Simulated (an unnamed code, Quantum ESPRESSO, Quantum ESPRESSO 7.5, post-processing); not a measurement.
# Charging Mo(110), 4 layers, one monolayer of Na on longbridge sites

How does the Fermi level of Mo(110), 4 layers, one monolayer of Na on longbridge sites move as charge is added against a counter-electrode?

Method: plane-wave DFT, PBE, GBRV ultrasoft pseudopotentials (geometry by the unnamed code with PAW datasets; geometry under PBE), in Quantum ESPRESSO 7.5.

Report form: the programs' logs are mostly left out.

## (1) Starting point

The cell holds 5 atoms: 4 Mo and 1 Na. Its edges and angles: a = 2.728 Å, b = 2.728 Å, c = 24.682 Å, α = 90.0°, β = 90.0°, γ = 70.5°. It derives from Mo. Vacuum lies along c.

Structure file:

```cif
data_structure
_symmetry_space_group_name_H-M 'P 1'
_symmetry_Int_Tables_number 1
_cell_length_a 2.7280
_cell_length_b 2.7280
_cell_length_c 24.6822
_cell_angle_alpha 90.000
_cell_angle_beta 90.000
_cell_angle_gamma 70.529
_cell_volume 173.18
loop_
_atom_site_label
_atom_site_type_symbol
_atom_site_fract_x
_atom_site_fract_y
_atom_site_fract_z
_atom_site_occupancy
Mo1 Mo 0.00000 0.00000 0.31602 1
Mo2 Mo 0.50000 0.50000 0.40626 1
Mo3 Mo 0.00000 0.00000 0.49650 1
Mo4 Mo 0.50000 0.50000 0.58675 1
Na5 Na 0.00000 0.00000 0.69960 1
```

## (2) Relaxation with the unnamed code

The geometry comes first, from a plane-wave PAW code, so that the later runs on this slab share one structure.

input.yaml

```yaml
crystal:
  lattice:
    - [2.2273863607, -1.575, 0.0]
    - [2.2273863607, 1.575, 0.0]
    - [0.0, 0.0, 24.6821590822]
  atoms:
    - { symbol: Mo, position: [0.0, 0.0, 0.3160177347] }
    - { symbol: Mo, position: [0.5, 0.5, 0.4062605029] }
    - { symbol: Mo, position: [0.0, 0.0, 0.4965032711] }
    - { symbol: Mo, position: [0.5, 0.5, 0.5867460393] }
    - { symbol: Na, position: [0.0, 0.0, 0.6996034867] }
kpoints:
  mp_grid: { grid: [10, 10, 1] }
hamiltonian:
  xc: pbe
scf:
  occupations: { method: fermi_dirac, width: 0.1 }
  convergence: { dr2_threshold: 1.0e-08 }
efield:
  axis: 3
  dipole_correction: true
  ramp_position: 0.97
  ramp_width: 0.04
relax:
  f_tol: 0.01
  constraints: [{ sites: [0, 1] }]
output:
  write_potential: true
  write_density: true
  volumetric_format: npy
```

On the command line:

```bash
$ dft run input.yaml --threads 4 --pin off --max-ram 8192MiB --backend cpu --events-out ev --progress --plain --runs-dir out
```

Elapsed: 17 s, on 4 threads of Arm Neoverse V2, shared host; peak memory 0.63 GiB; 66 s of CPU time.

Step by step:

| step | energy less that of the first step (eV) | largest force component (eV/Å) |
| --- | --- | --- |
| 1 | 0.0000 | 0.3577 |
| 2 | 0.0054 | 0.4207 |
| 3 | -0.0062 | 0.0653 |
| 4 | -0.0065 | 0.0017 |

Relaxation step 2 was tried and not accepted.

The atoms that moved most (Å):

| atom | dx | dy | dz | length |
| --- | --- | --- | --- | --- |
| Mo4 | 0.000 | 0.000 | -0.025 | 0.025 |
| Mo3 | 0.000 | 0.000 | 0.017 | 0.017 |
| Na5 | 0.000 | 0.000 | -0.014 | 0.014 |

The relaxation lowers the energy by 1 meV an atom. Held were the atoms numbered 1 and 2; the forces quoted are those on the free ones.

Read from the output:

| Item | Value |
| --- | --- |
| free energy | -21307.9730 eV |
| energy at zero smearing | -21307.9016 eV |
| smearing term TS | 0.1427 eV |
| Fermi energy | 6.153 eV |
| symmetry operations | 4 |
| work function of the upper face | 3.519 eV |
| work function of the lower face | 4.687 eV |
| dipole along the normal | 0.04528 e·Å |

## (3) Ground state: charge -0.021 e

ESM with bc3 puts vacuum below and a metal electrode at the cell's upper end, z = c/2, which holds the counter charge and sets the zero of potential. tot_charge counts missing electrons, so a negative value adds electrons. The energies and forces that the log prints for charged cells are not used here.

Level of this step: plane-wave DFT, PBE, GBRV ultrasoft pseudopotentials (Quantum ESPRESSO 7.5).

q0.in

```
&control
  prefix = 'q0'
  outdir = './out'
  pseudo_dir = './pseudo'
  calculation = 'scf'
  tprnfor = .true.
/
&system
  ibrav = 0
  nat = 5
  ntyp = 2
  ecutwfc = 40
  ecutrho = 200
  occupations = 'smearing'
  smearing = 'mv'
  degauss = 0.02
  assume_isolated = 'esm'
  esm_bc = 'bc3'
  tot_charge = -0.021
/
&electrons
  conv_thr = 1e-08
  mixing_beta = 0.4
  electron_maxstep = 120
  mixing_mode = 'local-TF'
/
ATOMIC_SPECIES
  Mo  95.9500  mo_pbe_v1.uspp.F.UPF
  Na  22.9898  na_pbe_v1.5.uspp.F.UPF
CELL_PARAMETERS angstrom
  2.22738636070000 -1.57500000000000 0.00000000000000
  2.22738636070000 1.57500000000000 0.00000000000000
  0.00000000000000 0.00000000000000 24.68215908220000
ATOMIC_POSITIONS crystal
  Mo  0.000000000000 0.000000000000 -0.166914305139
  Mo  0.500000000000 0.500000000000 -0.076671536939
  Mo  -0.000000000000 0.000000000000 0.014269333987
  Mo  0.500000000000 0.500000000000 0.102795308728
  Na  0.000000000000 -0.000000000000 0.216115835522
K_POINTS automatic
  10 10 1 0 0 0
```

On the command line:

```bash
$ OMP_NUM_THREADS=1 mpirun -n 4 pw.x -nk 4 -in q0.in > q0.out
```

Hardware: 4 MPI ranks.

Numbers from this step:

* Fermi energy: -1.226 eV
* vacuum line at the lower end of the cell, over the Fermi level: 4.723 eV
* slope of the potential above: -0.5400 eV/Å
* vacuum line at the upper end of the cell, over the Fermi level: 1.226 eV

The potential energy, planar mean oscillates, so the rows of the table below give means over windows of 2.29 Å about each position, cut where the curve ends. Its maxima inside the range that stand out by 2 % of the span (Å: eV): -3.0: -2.18, -0.8: -2.21, 1.5: -2.53, 4.0: 1.62, 5.4: 40.3, 8.1: 3.15. Its minima: -4.1: -34.3, -1.9: -34.5, 0.3: -34.7, 2.5: -34.2, 4.6: -0.494, 6.2: -1.37.

Electrostatic potential energy of an electron; zero at the Fermi level. Table of potential energy, planar mean by z; means over each step:

z (Å), potential energy, planar mean (eV) and a bar from the least value:
```
   -11.20        4.7 #####################
    -8.91        4.7 ####################
    -6.62        4.2 ####################
    -4.33      -15.1 #
    -2.04      -15.9 
     0.25      -15.9 
     2.54      -15.4 #
     4.83       14.3 ##############################
     7.12        1.9 ##################
     9.41        2.7 ###################
    11.70        1.7 ##################
```

The run needed 36 iterations to bring the estimated error under 1e-08 Ry.

Inside the slab this potential holds the local part of the pseudopotentials, which can be repulsive at the nuclei; only its value in the vacuum has a meaning of its own.

Gauss's law asks for a slope of 180.95 q/A = -0.542 eV/Å in the gap; the run gives -0.540.

## (4) Self-consistent run: charge -0.0105 e

The charge is stepped; where the run before has converged, its density is the start.

q1.in, as its differences from the input of step 3:

```diff
@@ -1,3 +1,3 @@
 &control
-  prefix = 'q0'
+  prefix = 'q1'
   outdir = './out'
@@ -18,3 +18,3 @@
   esm_bc = 'bc3'
-  tot_charge = -0.021
+  tot_charge = -0.0105
 /
@@ -25,2 +25,3 @@
   mixing_mode = 'local-TF'
+  startingpot = 'file'
 /
```

On the command line:

```bash
$ cp -r out/q0.save out/q1.save
$ OMP_NUM_THREADS=1 mpirun -n 4 pw.x -nk 4 -in q1.in > q1.out
```

Hardware: 4 MPI ranks.

Read from the output:

| Item | Value |
| --- | --- |
| Fermi energy | -2.351 eV |
| vacuum line at the lower end of the cell, over the Fermi level | 4.714 eV |
| slope of the potential above | -0.2704 eV/Å |
| vacuum line at the upper end of the cell, over the Fermi level | 2.351 eV |

The electrode's potential over the Fermi level goes from 1.226 to 2.351 eV, the far face's from 4.723 to 4.714 eV.

## (5) Ground state

q2.in, as its differences from the input of step 4:

```diff
@@ -1,3 +1,3 @@
 &control
-  prefix = 'q1'
+  prefix = 'q2'
   outdir = './out'
@@ -18,3 +18,3 @@
   esm_bc = 'bc3'
-  tot_charge = -0.0105
+  tot_charge = 0.0
 /
```

On the command line:

```bash
$ cp -r out/q1.save out/q2.save
$ OMP_NUM_THREADS=1 mpirun -n 4 pw.x -nk 4 -in q2.in > q2.out
```

Numbers from this step:

* Fermi energy: -3.545 eV
* vacuum line at the lower end of the cell, over the Fermi level: 4.717 eV
* slope of the potential above: -3.44e-6 eV/Å
* vacuum line at the upper end of the cell, over the Fermi level: 3.545 eV

The run needed 34 iterations to bring the estimated error under 1e-08 Ry.

The electrode's potential over the Fermi level goes from 2.351 to 3.545 eV, the far face's from 4.714 to 4.717 eV.

## (6) Self-consistent run: charge 0.0105 e

q3.in, as its differences from the input of step 5:

```diff
@@ -1,3 +1,3 @@
 &control
-  prefix = 'q2'
+  prefix = 'q3'
   outdir = './out'
@@ -18,3 +18,3 @@
   esm_bc = 'bc3'
-  tot_charge = 0.0
+  tot_charge = 0.0105
 /
```

On the command line:

```bash
$ cp -r out/q2.save out/q3.save
$ OMP_NUM_THREADS=1 mpirun -n 4 pw.x -nk 4 -in q3.in > q3.out
```

Hardware: 4 MPI ranks.

This step gave:

* Fermi energy: -4.785 eV
* slope of the potential above: 0.2707 eV/Å
* vacuum line at the upper end of the cell, over the Fermi level: 4.785 eV

The electrode's potential over the Fermi level goes from 3.545 to 4.785 eV, the far face's from 4.717 to 4.717 eV.

## (7) SCF with pw.x: charge 0.021 e

q4.in, as its differences from the input of step 6:

```diff
@@ -1,3 +1,3 @@
 &control
-  prefix = 'q3'
+  prefix = 'q4'
   outdir = './out'
@@ -18,3 +18,3 @@
   esm_bc = 'bc3'
-  tot_charge = 0.0105
+  tot_charge = 0.021
 /
```

On the command line:

```bash
$ cp -r out/q3.save out/q4.save
$ OMP_NUM_THREADS=1 mpirun -n 4 pw.x -nk 4 -in q4.in > q4.out
```

Numbers from this step:

| Item | Value |
| --- | --- |
| Fermi energy | -6.061 eV |
| slope of the potential above | 0.5414 eV/Å |
| vacuum line at the upper end of the cell, over the Fermi level | 6.061 eV |

The electrode's potential over the Fermi level goes from 4.785 to 6.061 eV, the far face's from 4.717 to 4.717 eV.

## (8) Self-consistent run: charge 0.0421 e

q5.in, as its differences from the input of step 7:

```diff
@@ -1,3 +1,3 @@
 &control
-  prefix = 'q4'
+  prefix = 'q5'
   outdir = './out'
@@ -18,3 +18,3 @@
   esm_bc = 'bc3'
-  tot_charge = 0.021
+  tot_charge = 0.0421
 /
```

On the command line:

```bash
$ cp -r out/q4.save out/q5.save
$ OMP_NUM_THREADS=1 mpirun -n 4 pw.x -nk 4 -in q5.in > q5.out
```

Numbers from this step:

| Item | Value |
| --- | --- |
| Fermi energy | -8.708 eV |
| vacuum line at the lower end of the cell, over the Fermi level | 4.716 eV |
| slope of the potential above | 1.086 eV/Å |
| vacuum line at the upper end of the cell, over the Fermi level | 8.708 eV |

The electrode's potential over the Fermi level goes from 6.061 to 8.708 eV, the far face's from 4.717 to 4.716 eV.

Gauss's law asks for a slope of 180.95 q/A = 1.086 eV/Å in the gap; the run gives 1.086.

Each curve counts from the Fermi level of its own run.

The potential energy (potential at -0.021 e) oscillates, so the rows of the table below give means over windows of 2.29 Å about each position, cut where the curve ends. Its maxima inside the range that stand out by 2 % of the span (Å: eV): -3.0: -2.18, -0.8: -2.21, 1.5: -2.53, 4.0: 1.62, 5.4: 40.3, 8.1: 3.15. Its minima: -4.1: -34.3, -1.9: -34.5, 0.3: -34.7, 2.5: -34.2, 4.6: -0.494, 6.2: -1.37.

The runs together. The potential energy by z; means over each step:

| z (Å) | potential at -0.021 e (eV) | potential at -0.0105 e (eV) | potential at 0 e (eV) | potential at 0.0105 e (eV) | potential at 0.021 e (eV) | potential at 0.0421 e (eV) |
| --- | --- | --- | --- | --- | --- | --- |
| -11.20 | 4.72 | 4.71 | 4.72 | 4.72 | 4.72 | 4.72 |
| -8.91 | 4.72 | 4.71 | 4.71 | 4.71 | 4.71 | 4.71 |
| -6.62 | 4.22 | 4.21 | 4.22 | 4.22 | 4.22 | 4.22 |
| -4.33 | -15.1 | -15.1 | -15.1 | -15.1 | -15.1 | -15.1 |
| -2.04 | -15.9 | -15.9 | -15.9 | -15.9 | -15.9 | -15.9 |
| 0.25 | -15.9 | -15.9 | -15.9 | -15.9 | -15.9 | -15.9 |
| 2.54 | -15.4 | -15.4 | -15.4 | -15.4 | -15.4 | -15.4 |
| 4.83 | 14.3 | 14.3 | 14.3 | 14.3 | 14.3 | 14.2 |
| 7.12 | 1.87 | 1.88 | 1.89 | 1.91 | 1.94 | 2.02 |
| 9.41 | 2.73 | 3.09 | 3.51 | 3.97 | 4.46 | 5.52 |
| 11.70 | 1.74 | 2.61 | 3.54 | 4.53 | 5.55 | 7.68 |

## (9) Potential against charge, and the capacitance

Numbers from this step:

```
mean capacitance (straight-line fit) : 1.920 μF/cm²
effective gap ε₀/C                   : 4.611 Å
```

The electrode's potential less the Fermi level by charge of the slab:

| charge of the slab (1e13 e/cm²) | electrode's potential less the Fermi level (eV) |
| --- | --- |
| -2.99 | 1.23 |
| -1.50 | 2.35 |
| 0.00 | 3.55 |
| 1.50 | 4.79 |
| 2.99 | 6.06 |
| 6.00 | 8.71 |

Differential capacitance against charge of the slab:

| charge of the slab (1e13 e/cm²) | differential capacitance (μF/cm²) |
| --- | --- |
| -2.24 | 2.13 |
| -0.75 | 2.01 |
| 0.75 | 1.93 |
| 2.24 | 1.88 |
| 4.50 | 1.82 |

## (10) Self-consistent run: constant Fermi level -4.0 eV

GC-SCF turns the question round: the Fermi level is set (gcscf_mu, against the electrode) and the charge is found.

mu0.in, as its differences from the input of step 8:

```diff
@@ -1,3 +1,3 @@
 &control
-  prefix = 'q5'
+  prefix = 'mu0'
   outdir = './out'
@@ -18,10 +18,14 @@
   esm_bc = 'bc3'
-  tot_charge = 0.0421
+  lgcscf = .true.
+  gcscf_mu = -4.0
+  gcscf_conv_thr = 0.001
 /
 &electrons
-  conv_thr = 1e-08
-  mixing_beta = 0.4
-  electron_maxstep = 120
-  mixing_mode = 'local-TF'
-  startingpot = 'file'
+  conv_thr = 1e-09
+  mixing_beta = 0.2
+  electron_maxstep = 160
+  mixing_mode = 'TF'
+  diagonalization = 'rmm-davidson'
+  diago_rmm_conv = .false.
+  diago_full_acc = .true.
 /
```

On the command line:

```bash
$ OMP_NUM_THREADS=1 mpirun -n 4 pw.x -nk 4 -in mu0.in > mu0.out
```

This step gave:

* Fermi energy: -4.000 eV
* charge found by GC-SCF: 0.003913 e
* vacuum line at the lower end of the cell, over the Fermi level: 4.718 eV
* slope of the potential above: 0.1008 eV/Å
* vacuum line at the upper end of the cell, over the Fermi level: 3.999 eV

Electrostatic potential energy of an electron; zero at the Fermi level. The potential energy, planar mean by z:

z (Å), potential energy, planar mean (eV) and a bar from the least value:
```
    -12.0        4.7 ################
    -11.5        4.7 ################
    -11.0        4.7 ################
    -10.5        4.7 ################
    -10.0        4.7 ################
     -9.5        4.7 ################
     -9.0        4.7 ################
     -8.5        4.7 ################
     -8.0        4.7 ################
     -7.5        4.7 ################
     -7.0        4.6 ################
     -6.5        4.5 ################
     -6.0        3.9 ################
     -5.5        2.3 ###############
     -5.0       -3.2 #############
     -4.5      -22.6 #####
     -4.0      -32.9 
     -3.5      -11.3 ##########
     -3.0       -2.2 ##############
     -2.5      -11.8 #########
     -2.0      -33.3 
     -1.5      -22.1 #####
     -1.0       -3.9 #############
     -0.5       -4.6 #############
      0.0      -24.3 ####
      0.5      -32.4 #
      1.0      -10.4 ##########
      1.5       -2.6 #############
      2.0      -14.9 ########
      2.5      -34.0 
      3.0      -18.4 #######
      3.5       -1.7 ##############
      4.0        1.6 ###############
      4.5       -0.2 ##############
      5.0       26.4 ##########################
      5.5       36.5 ##############################
      6.0        1.0 ###############
      6.5        0.5 ###############
      7.0        2.2 ###############
      7.5        3.0 ################
      8.0        3.3 ################
      8.5        3.5 ################
      9.0        3.6 ################
      9.5        3.7 ################
     10.0        3.8 ################
     10.5        3.8 ################
     11.0        3.9 ################
     11.5        3.9 ################
     12.0        4.0 ################
```

Gauss's law asks for a slope of 180.95 q/A = 0.101 eV/Å in the gap; the run gives 0.101.

## (11) Self-consistent run: constant Fermi level -6.0 eV

mu1.in, as its differences from the input of step 10:

```diff
@@ -1,3 +1,3 @@
 &control
-  prefix = 'mu0'
+  prefix = 'mu1'
   outdir = './out'
@@ -19,3 +19,3 @@
   lgcscf = .true.
-  gcscf_mu = -4.0
+  gcscf_mu = -6.0
   gcscf_conv_thr = 0.001
```

On the command line:

```bash
$ OMP_NUM_THREADS=1 mpirun -n 4 pw.x -nk 4 -in mu1.in > mu1.out
```

This step gave:

| Property | Result |
| --- | --- |
| Fermi energy | -6.000 eV |
| charge found by GC-SCF | 0.02052 e |
| vacuum line at the lower end of the cell, over the Fermi level | 4.723 eV |
| slope of the potential above | 0.5291 eV/Å |
| vacuum line at the upper end of the cell, over the Fermi level | 5.999 eV |

Gauss's law asks for a slope of 180.95 q/A = 0.529 eV/Å in the gap; the run gives 0.529.

(Part 1 of 2 ends here.)

[Logs are printed without paths, hosts, clocks, repeated set-up lines and the standing remarks that a program may print on its own settings, such as how far it seeks lower states.]

[Hosts, paths, dates, database ids (printed as entryN), source tags and the programs' standing remarks are cut or masked in the printed files.]

[Maps of the electrostatic potential energy from the unnamed code leave out the sawtooth potential of an applied field or a dipole correction, so their vacuum need not be flat; planar profiles and work functions include it.]
